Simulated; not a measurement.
**A ladder of settings on Ta(100)/ZrC(100) interface (56 atoms)**

One fixed geometry of Ta(100)/ZrC(100) interface (56 atoms) is solved on a ladder of settings. A setting counts as converged where the r.m.s. difference of forces stays under 1 % of the r.m.s. force.

Calculated with an electronic-structure code; Kohn-Sham DFT, PBE, PAW (set soft_2), plane waves.

**1. Set-up**

The cell holds 56 atoms: 24 Ta, 16 Zr and 16 C. Cell: a = 13.619 Å, b = 6.606 Å, c = 11.983 Å, α = 90.0°, β = 90.0°, γ = 104.0°. It derives from Ta and ZrC. Bcc Ta(100), 3 repeat layers, 8 surface cells, strained -0.00 and +0.00 %; rock-salt ZrC(100), 2 layers, 8 cells, -0.57 and -0.57 %; outer planes 3.13 Å apart and 3.19 Å at the second interface of the periodic stack; not relaxed, displaced by a Gaussian of 0.02 Å. Regions: Ta, 24 atoms (24 Ta); ZrC, 32 atoms (16 Zr and 16 C).

Before any run, some limits are plain. The host structure and its lattice constant were typed by rule, without a check against the phase diagram. The levels lack spin–orbit coupling, which is large for the heavy elements here.

**2. Plane-wave single point**

This run is the reference for what follows, at a cutoff of 420 eV.

Contents of input.yaml:

```yaml
crystal:
  lattice:
    - [13.6186, 0.0, 0.0]
    - [-1.60219, 6.40876, 0.0]
    - [0.0, 0.0, 11.98281]
  atoms:
    - { symbol: Ta, position: [0.74901, 0.37477, 0.99677] }
    - { symbol: Ta, position: [0.62486, 0.56612, 0.1359] }
    - { symbol: Ta, position: [0.50093, 0.25041, 0.27668] }
    - { symbol: Ta, position: [0.74998, 0.86997, 0.00216] }
    - { symbol: Ta, position: [0.62415, 0.05885, 0.13613] }
    - { symbol: Ta, position: [0.4996, 0.74949, 0.27542] }
    - { symbol: Ta, position: [0.5014, 0.24561, 0.00285] }
    - { symbol: Ta, position: [0.3743, 0.43759, 0.13782] }
    - { symbol: Ta, position: [0.2501, 0.12537, 0.27507] }
    - { symbol: Ta, position: [0.49919, 0.74832, 0.99811] }
    - { symbol: Ta, position: [0.3747, 0.94134, 0.13519] }
    - { symbol: Ta, position: [0.24972, 0.63214, 0.27376] }
    - { symbol: Ta, position: [0.25171, 0.12551, 0.99947] }
    - { symbol: Ta, position: [0.12486, 0.3158, 0.13634] }
    - { symbol: Ta, position: [0.00019, 0.99921, 0.2739] }
    - { symbol: Ta, position: [0.24982, 0.62243, 0.99854] }
    - { symbol: Ta, position: [0.12592, 0.81284, 0.13799] }
    - { symbol: Ta, position: [0.00023, 0.50268, 0.27774] }
    - { symbol: Ta, position: [0.00089, 0.99923, 0.00341] }
    - { symbol: Ta, position: [0.87387, 0.18755, 0.13865] }
    - { symbol: Ta, position: [0.7516, 0.87649, 0.27563] }
    - { symbol: Ta, position: [0.99853, 0.50102, 0.99685] }
    - { symbol: Ta, position: [0.87694, 0.68934, 0.13717] }
    - { symbol: Ta, position: [0.74723, 0.37442, 0.27618] }
    - { symbol: Zr, position: [0.0261, 0.22567, 0.53492] }
    - { symbol: C, position: [0.90327, 0.41022, 0.53626] }
    - { symbol: Zr, position: [0.8998, 0.4202, 0.73499] }
    - { symbol: C, position: [0.02551, 0.22519, 0.7364] }
    - { symbol: Zr, position: [0.77781, 0.09793, 0.53933] }
    - { symbol: C, position: [0.65371, 0.29434, 0.53731] }
    - { symbol: Zr, position: [0.64961, 0.28629, 0.73478] }
    - { symbol: C, position: [0.77742, 0.10378, 0.73415] }
    - { symbol: Zr, position: [0.52882, 0.97774, 0.53581] }
    - { symbol: C, position: [0.40437, 0.1668, 0.53623] }
    - { symbol: Zr, position: [0.40131, 0.16464, 0.73549] }
    - { symbol: C, position: [0.52811, 0.97242, 0.73376] }
    - { symbol: Zr, position: [0.27469, 0.84729, 0.53658] }
    - { symbol: C, position: [0.15431, 0.04512, 0.53882] }
    - { symbol: Zr, position: [0.15456, 0.04146, 0.73436] }
    - { symbol: C, position: [0.27859, 0.85252, 0.73394] }
    - { symbol: Zr, position: [0.02935, 0.726, 0.5363] }
    - { symbol: C, position: [0.90296, 0.91806, 0.53624] }
    - { symbol: Zr, position: [0.90308, 0.91582, 0.72827] }
    - { symbol: C, position: [0.02816, 0.73091, 0.73317] }
    - { symbol: Zr, position: [0.77913, 0.60471, 0.53426] }
    - { symbol: C, position: [0.65175, 0.78903, 0.53514] }
    - { symbol: Zr, position: [0.65197, 0.79437, 0.73183] }
    - { symbol: C, position: [0.77622, 0.60188, 0.73449] }
    - { symbol: Zr, position: [0.52991, 0.47747, 0.53606] }
    - { symbol: C, position: [0.40325, 0.6668, 0.53693] }
    - { symbol: Zr, position: [0.40126, 0.66267, 0.73475] }
    - { symbol: C, position: [0.52816, 0.47944, 0.73386] }
    - { symbol: Zr, position: [0.27696, 0.3512, 0.53818] }
    - { symbol: C, position: [0.15131, 0.53545, 0.54106] }
    - { symbol: Zr, position: [0.15313, 0.53859, 0.73409] }
    - { symbol: C, position: [0.27836, 0.35392, 0.73422] }
kpoints:
  mp_grid: { grid: [2, 3, 2] }
hamiltonian:
  xc: pbe
scf:
  occupations: { method: methfessel_paxton, width: 0.15 }
output:
  forces: true
  stress: true
  populations: true
  dos:
    method: { smearing: { sigma: 0.08 } }
    de: 0.1
    projected:
      site_lists:
        C: [C]
        Ta: [0, 1, 2, 3, 4, 5, 6, 7, 8, 9, 10, 11, 12, 13, 14, 15, 16, 17, 18, 19, 20, 21, 22, 23]
        Zr: [Zr]
        ZrC: [24, 25, 26, 27, 28, 29, 30, 31, 32, 33, 34, 35, 36, 37, 38, 39, 40, 41, 42, 43, 44, 45, 46, 47, 48, 49, 50, 51, 52, 53, 54, 55]
  eigenvalues: true
  write_density: true
  write_potential: true
  volumetric_format: npy
  elf: true
```

Started as:

```sh
dft run input.yaml --threads 4 --pin off --max-ram 8192MiB --backend cpu --events-out ev --progress --plain --runs-dir out
```

Numbers of over 12 decimals in the logs are rounded to 6 here.

The log of the run:

```text
Engine: dft, aarch64-unknown-linux-gnu
Pseudopotentials: kind: paw
Pseudopotential: Ta, paw, valence charge 13, recommended cutoff 420 eV (normal), Ta.paw
Pseudopotential: Zr, paw, valence charge 12, recommended cutoff 420 eV (normal), Zr.paw
Pseudopotential: C, paw, valence charge 4, recommended cutoff 420 eV (normal), C.paw
[... 5 lines on functional and potentials left out ...]
Crystal: 56 atoms, lattice volume = 1045.840 Å³
Basis set: ecut = 420 eV, 20443 PW (Γ), exchange–correlation on 192×90×162 points (8 copies of the dense FFT grid, shifted against one another)
Bands: 341, of which v1, the nominal top of the filled ones, is band 284 counted from 1 (283 counted from 0)
Symmetry: 1 space group operations
Space group: P1 (ITA 1), of the structure as read, at distance tolerance 1.0e-4 Å
k-points: 8 of 12 (time reversal used)
[... 7 lines on functional and potentials left out ...]
Initial density: superposition of atomic densities (neutral atoms: chi_scale 0, normalization atom), corrected by the library's trained network
Initial wavefunctions: pseudopotential atomic-orbital guess
Functional: x = pbe(κ = 0.804, μ = 0.219515), c = pbe(β = 0.066725)
SCF iter   1: F=—  HF=-309320.424728 eV  |F-HF|=—  |Δ(HF+E_count)|=         —  Δρ=8.10e-3  dr2=6.12e0  ethr=1.77e-3  ⟨swp⟩=8.6  Hψ=12488  notcnv=0
preconditioner: auto → Kerker (q_TF=auto, 2.464 Å⁻¹)  [metal: Δε(μ)=0.016 eV  Ē_g=4.361 eV  σ=0.150 eV  W_gap=0.09  n_scr=268 (ndim 8)  ℏωp=18.1 eV  f_vac=0.000  D(μ)=46.40/eV (n_scr^D=390)]
SCF iter   2: F=—  HF=-309320.194908 eV  |F-HF|=—  |Δ(HF+E_count)|=   2.30e-1  S|Δr|=    0.00e0  Δρ=4.68e-3  dr2=2.81e0  ethr=1.08e-3  ⟨swp⟩=1.0  Hψ=3144  notcnv=0
SCF iter   3: F=—  HF=-309320.037683 eV  |F-HF|=—  |Δ(HF+E_count)|=   1.57e-1  S|Δr|=    0.00e0  Δρ=8.50e-4  dr2=3.42e-2  ethr=4.95e-4  ⟨swp⟩=2.0  Hψ=2600  notcnv=0
SCF iter   4: F=—  HF=-309320.034552 eV  |F-HF|=—  |Δ(HF+E_count)|=   3.13e-3  S|Δr|=    0.00e0  Δρ=3.14e-4  dr2=3.12e-3  ethr=6.03e-6  ⟨swp⟩=2.0  Hψ=2829  notcnv=0
SCF iter   5: F=—  HF=-309320.034158 eV  |F-HF|=—  |Δ(HF+E_count)|=   3.94e-4  S|Δr|=    0.00e0  Δρ=1.01e-4  dr2=1.75e-4  ethr=5.49e-7  ⟨swp⟩=2.0  Hψ=3398  notcnv=0
SCF iter   6: F=—  HF=-309320.034138 eV  |F-HF|=—  |Δ(HF+E_count)|=   2.01e-5  S|Δr|=    0.00e0  Δρ=2.80e-5  dr2=1.40e-5  ethr=3.08e-8  ⟨swp⟩=2.0  Hψ=3536  notcnv=0
SCF iter   7: F=—  HF=-309320.035338 eV  |F-HF|=—  |Δ(HF+E_count)|=   1.20e-3  S|Δr|=    0.00e0  Δρ=6.61e-6  dr2=8.20e-7  ethr=2.46e-9  ⟨swp⟩=2.0  Hψ=4309  notcnv=0
SCF iter   8: F=-309320.035338 eV  HF=-309320.035338 eV  |F-HF|=1.33e-8  |Δ(HF+E_count)|=   6.62e-8  S|Δr|=    0.00e0  Δρ=1.67e-6  dr2=5.19e-8  ethr=1.76e-11  ⟨swp⟩=18.2  Hψ=19084  notcnv=0
SCF 1 converged in 8 iterations: F = -309320.035338 eV  dr2 = 5.19e-8
  greatest PAW one-centre occupation: 1.000 electrons in one spin orbital (limit 2), on the Ta atom at site 10 (counted from 0), in its partial waves of l = 0
SCF converged after 8 iterations
Stability not checked: this state was not tested for a lower state beside it, because cold or Methfessel-Paxton smearing, or corrected tetrahedra, fill the levels in a way that the test cannot read (fill_not_monotonic; see scf.lower_state_search)
Free energy (F): -309320.035338 eV
Harris-Foulkes:  -309320.035338 eV  (|F-HF|=1.33e-8)
Internal energy: -309320.054036 eV  (E = F + TS)
E sigma→0 (E₀):  -309320.040013 eV
Entropy (-TS):   0.018698 eV (0.334 meV/atom)
Fermi energy:    13.322461 eV
--- Per-component energies (eV) ---
  E_band       = -5497.553695
  E_kinetic    = 15379.120585
  E_local      = -33393.592821  (includes V_loc(G=0)·N_el)
  E_nonlocal   = 2021.471644
  E_hartree    = 11696.177598
  E_xc         = -8550.897031
  E_vxc        = -8840.993433  (∫ρ·V_xc dr)
  E_paw        = -250335.528188  (= ΣΔE_a)
  E_vpaw       = -4055.922112  (= ΣTr[D̂ρ^β])
  E_aug_tail   = 0.004080  (compensation charges beyond the density's cutoff)
  E_ewald      = -46136.809903
  E_smearing   = 0.018698  (= −TS)
  E_closure    = -0.000000  (closes the sum)
  Σ components = -309320.035338   (vs F -309320.035338, Δ=0.00e0)
--- Forces (eV/Å), atoms counted from 1 ---
  atom   1  Ta     0.29277993     0.43855061     0.61759615
  atom   2  Ta     0.10821480    -0.35256536     0.22740394
  atom   3  Ta    -0.24531337    -0.27834902    -0.51517431
  atom   4  Ta     0.28920230     0.34490151     0.44428934
  atom   5  Ta     0.07034418     0.25724344     0.16633172
  atom   6  Ta    -0.41767744    -0.31980297    -0.38633555
  atom   7  Ta     0.14355821     0.38996549     0.30577815
  atom   8  Ta     0.06802959     0.10168897    -0.01764005
  atom   9  Ta    -0.26575996    -0.31183771    -0.42810615
  atom  10  Ta     0.15815414     0.38138173     0.54332529
  atom  11  Ta     0.13396613    -0.31732564     0.22479046
  atom  12  Ta    -0.22218363    -0.34993462    -0.43878039
  atom  13  Ta     0.09123596     0.46945177     0.61072346
  atom  14  Ta     0.00268827    -0.19220209     0.12973809
[...]
atom  55  Zr    -0.63216569    -0.12842702     0.00946215
  atom  56  C     -0.08934819    -0.29924108    -0.13314952
  max |Σ_I F_I| component: 1.81e-4 eV/Å
--- Stress (GPa, compression-positive) ---
       -8.816984      -0.381932       2.082279
       -0.381932      -8.141143       1.914735
        2.082279       1.914735     -13.052968
  P = ⅓ Tr σ = -10.0037 GPa (-100.037 kbar)
--- Band table (eV; the first three rows and the last of 8) ---
  k-point 0: bands = ["-54.9132", "-54.9093", "-54.8983", "-54.8920", [... 325 levels ...], "15.4216", "15.4984", "15.5369", "15.5453", "15.5520", "15.5731", "15.5965", "15.6060", "15.7328", "15.7918", "15.8424", "15.8559"]
[...]
--- Löwdin populations: 56 sites ---
  site symbol       q [e]
     0     Ta     12.7634
     1     Ta     12.9420
     2     Ta     12.7548
[...]
55      C      4.7681
  spilling = 0.005777 (of n_electrons = 568.000000)
```

It took 4.3 min on 4 threads of Arm Neoverse V1, shared host; peak memory 6.3 GiB.

The run gave:

| Property | Result |
| --- | --- |
| free energy | -309320.0353 eV |
| free energy per atom | -5523.5721 eV/atom |
| SCF cycles | 8 |
| pressure | -10 GPa |
| r.m.s. force component | 0.3098 eV/Å |
| longest force | 1.164 eV/Å |
| Fermi energy | 13.32 eV |
| levels partly filled by over 2 per cent | 40 |
| spilling of the projection | 0.005777 |

The r.m.s. force component of 0.31 eV/Å and the pressure of -10 GPa set the scale for the differences below.

**3. Cutoff 250 eV**

The basis is cut, and this run measures the price in accuracy. It goes from 420 to 250 eV.

input.yaml, as its differences from that of step 2:

```diff
@@ -18,3 +18,3 @@
   dos:
-    method: { smearing: { sigma: 0.08 } }
+    method: { smearing: { sigma: 0.1 } }
     de: 0.1
@@ -27,5 +27,3 @@
   eigenvalues: true
-  write_density: true
-  write_potential: true
-  volumetric_format: npy
-  elf: true
+basis:
+  ecutwfc: "250 eV"
```

The log of the run:

```text
Warning: basis.ecutwfc = 250 eV is below the records' recommended 420 eV, and the density's cutoff is lower with it unless basis.ecutrho_ratio is high enough to keep the records' density cutoff: compare with a run at a higher cutoff
[...]
Crystal: 56 atoms, lattice volume = 1045.840 Å³
Basis set: ecut = 250 eV, 9417 PW (Γ), exchange–correlation on 144×72×128 points (8 copies of the dense FFT grid, shifted against one another)
Bands: 341, of which v1, the nominal top of the filled ones, is band 284 counted from 1 (283 counted from 0)
Symmetry: 1 space group operations
[...]
k-points: 8 of 12 (time reversal used)
[...]
SCF iter   1: F=—  HF=-309307.224148 eV  |F-HF|=—  |Δ(HF+E_count)|=         —  Δρ=1.57e-2  dr2=1.07e1  ethr=1.77e-3  ⟨swp⟩=7.8  Hψ=11726  notcnv=0
[...]
SCF iter   8: F=-309306.598919 eV  HF=-309306.598919 eV  |F-HF|=2.32e-8  |Δ(HF+E_count)|=   6.64e-8  S|Δr|=    0.00e0  Δρ=2.18e-6  dr2=9.14e-8  ethr=1.76e-11  ⟨swp⟩=12.2  Hψ=10730  notcnv=0
SCF 1 converged in 8 iterations: F = -309306.598919 eV  dr2 = 9.14e-8
[...]
SCF converged after 8 iterations
[...]
Free energy (F): -309306.598919 eV
[...]
Internal energy: -309306.621187 eV  (E = F + TS)
E sigma→0 (E₀):  -309306.604486 eV
Entropy (-TS):   0.022268 eV (0.398 meV/atom)
Fermi energy:    13.349691 eV
[...]
--- Forces (eV/Å), atoms counted from 1 ---
  atom   1  Ta     0.29088376     0.44098482     0.58978855
  atom   2  Ta     0.10239114    -0.35346291     0.23185722
  atom   3  Ta    -0.23396382    -0.27226613    -0.50012014
  atom   4  Ta     0.29222023     0.34281329     0.40288461
  atom   5  Ta     0.06953611     0.25827869     0.17011833
  atom   6  Ta    -0.41810906    -0.31767377    -0.36243563
  atom   7  Ta     0.14443504     0.39089078     0.26450475
  atom   8  Ta     0.06610231     0.10126705    -0.01756820
  atom   9  Ta    -0.26417801    -0.31335158    -0.40247508
  atom  10  Ta     0.15413041     0.38231065     0.50790434
  atom  11  Ta     0.13197384    -0.32008448     0.22905345
  atom  12  Ta    -0.22101149    -0.34814276    -0.40536746
  atom  13  Ta     0.08804900     0.47153434     0.57347471
  atom  14  Ta    -0.00145012    -0.18664933     0.13189412
[...]
atom  55  Zr    -0.60695160    -0.13412155     0.09549542
  atom  56  C     -0.07871488    -0.27932719     0.01097403
  max |Σ_I F_I| component: 1.43e-4 eV/Å
--- Stress (GPa, compression-positive) ---
       -7.777456      -0.378845       2.052257
       -0.378845      -7.083291       1.906109
        2.052257       1.906109     -12.271103
  P = ⅓ Tr σ = -9.0439 GPa (-90.439 kbar)
--- Band table (eV; the first three rows and the last of 8) ---
[...]
--- Löwdin populations: 56 sites ---
  site symbol       q [e]
     0     Ta     12.7648
     1     Ta     12.9438
     2     Ta     12.7564
[...]
55      C      4.7566
  spilling = 0.005615 (of n_electrons = 568.000000)
```

It took 2 min on 4 threads; peak memory 3.6 GiB; 7.9 min of CPU time.

The program notes that the cutoff lies under the one recommended for these potentials.

Forces differ from the reference by 55 meV/Å r.m.s., 18 % of their size, far over a tolerance of 1 %; the energy by +240 meV/atom and the pressure by +0.96 GPa. The setting is coarser than the default on purpose.

**4. RPW86 exchange with PBE correlation+rVV10**

The model changes to rPW86 exchange with PBE correlation+rVV10: the semilocal functional is swapped along with the treatment of dispersion, so the differences belong to both.

This step: Kohn-Sham DFT, rPW86 exchange with PBE correlation+rVV10, PAW (set soft_2), plane waves.

input.yaml, as its differences from that of step 3:

```diff
@@ -10,3 +10,4 @@
 hamiltonian:
-  xc: pbe
+  xc: { exchange: rpw86, correlation: pbe }
+  dispersion: rvv10
 scf:
@@ -16,5 +17,5 @@
   stress: true
-  populations: true
+  populations: intrinsic
   dos:
-    method: { smearing: { sigma: 0.1 } }
+    method: { smearing: { sigma: 0.08 } }
     de: 0.1
@@ -27,3 +28 @@
   eigenvalues: true
-basis:
-  ecutwfc: "250 eV"
```

The log of the run:

```text
[...]
Crystal: 56 atoms, lattice volume = 1045.840 Å³
Basis set: ecut = 420 eV, 20443 PW (Γ), exchange–correlation on 216×100×180 points (8 copies of the dense FFT grid, shifted against one another)
Bands: 341, of which v1, the nominal top of the filled ones, is band 284 counted from 1 (283 counted from 0)
Symmetry: 1 space group operations
[...]
k-points: 8 of 12 (time reversal used)
[... 4 lines on functional and potentials left out ...]
rVV10 density: all electrons in the spheres
[...]
SCF iter   1: F=—  HF=-311509.811224 eV  |F-HF|=—  |Δ(HF+E_count)|=         —  Δρ=1.23e-2  dr2=3.81e0  ethr=1.77e-3  ⟨swp⟩=8.8  Hψ=12478  notcnv=0
[...]
SCF iter   8: F=—  HF=-311509.194426 eV  |F-HF|=—  |Δ(HF+E_count)|=   3.06e-7  S|Δr|=    0.00e0  Δρ=2.47e-6  dr2=1.42e-7  ethr=4.07e-10  ⟨swp⟩=2.0  Hψ=4007  notcnv=0  defer=36
SCF iter   9: F=-311509.194426 eV  HF=-311509.194426 eV  |F-HF|=7.57e-10  |Δ(HF+E_count)|=   2.88e-8  S|Δr|=    0.00e0  Δρ=8.89e-7  dr2=1.71e-8  ethr=1.76e-11  ⟨swp⟩=11.8  Hψ=10610  notcnv=0
SCF 1 converged in 9 iterations: F = -311509.194426 eV  dr2 = 1.71e-8
[...]
SCF converged after 9 iterations
[...]
Free energy (F): -311509.194426 eV
[...]
Internal energy: -311509.215167 eV  (E = F + TS)
E sigma→0 (E₀):  -311509.199612 eV
Entropy (-TS):   0.020740 eV (0.370 meV/atom)
Fermi energy:    13.427646 eV
Step filling:    the computed levels leave a gap of 0.0035 eV = 0.0 smearing widths at the electron count; against every level under it full and every level over it empty, smearing changes F+E_penalty+E_count by -1.919 meV and its σ→0 estimate by -7.104 meV
[...]
Σ components = -311509.194426   (vs F -311509.194426, Δ=0.00e0)
--- Forces (eV/Å), atoms counted from 1 ---
  atom   1  Ta     0.29607092     0.42907902     0.36506537
  atom   2  Ta     0.10328036    -0.37768985     0.24973589
  atom   3  Ta    -0.23139754    -0.26952235    -0.26138272
  atom   4  Ta     0.29239350     0.36044361     0.14991349
[...]
atom  56  C     -0.09125071    -0.28616317    -0.04818552
  max |Σ_I F_I| component: 8.14e-5 eV/Å
--- Stress (GPa, compression-positive) ---
       -5.983116      -0.401991       2.012222
       -0.401991      -5.204834       1.789859
        2.012222       1.789859     -11.224717
  P = ⅓ Tr σ = -7.4709 GPa (-74.709 kbar)
--- Band table (eV; the first three rows and the last of 8) ---
[...]
--- intrinsic populations: 56 sites ---
  site symbol       q [e]
     0     Ta     12.8717
     1     Ta     13.0072
     2     Ta     12.8605
[...]
55      C      4.8280
  spilling = 0.000000 (of n_electrons = 568.000000)
```

Run time: 4.2 min. Hardware: 4 threads; peak memory 6.5 GiB; 17 min of CPU time.

Keys that differ from the reference: hamiltonian.dispersion = "rvv10", hamiltonian.xc removed, hamiltonian.xc.correlation = "pbe" and hamiltonian.xc.exchange = "rpw86".

Forces differ from the reference by 116 meV/Å r.m.s., 37 % of their size; the pressure by +2.5 GPa.

[end of part 1 of 2]

[Logs are printed without paths, hosts, clocks, repeated set-up lines and the standing remarks that a program may print on its own settings, such as how far it seeks lower states.]

[Hosts, paths, dates, database ids (printed as entryN), source tags and the programs' standing remarks are cut or masked in the printed files.]
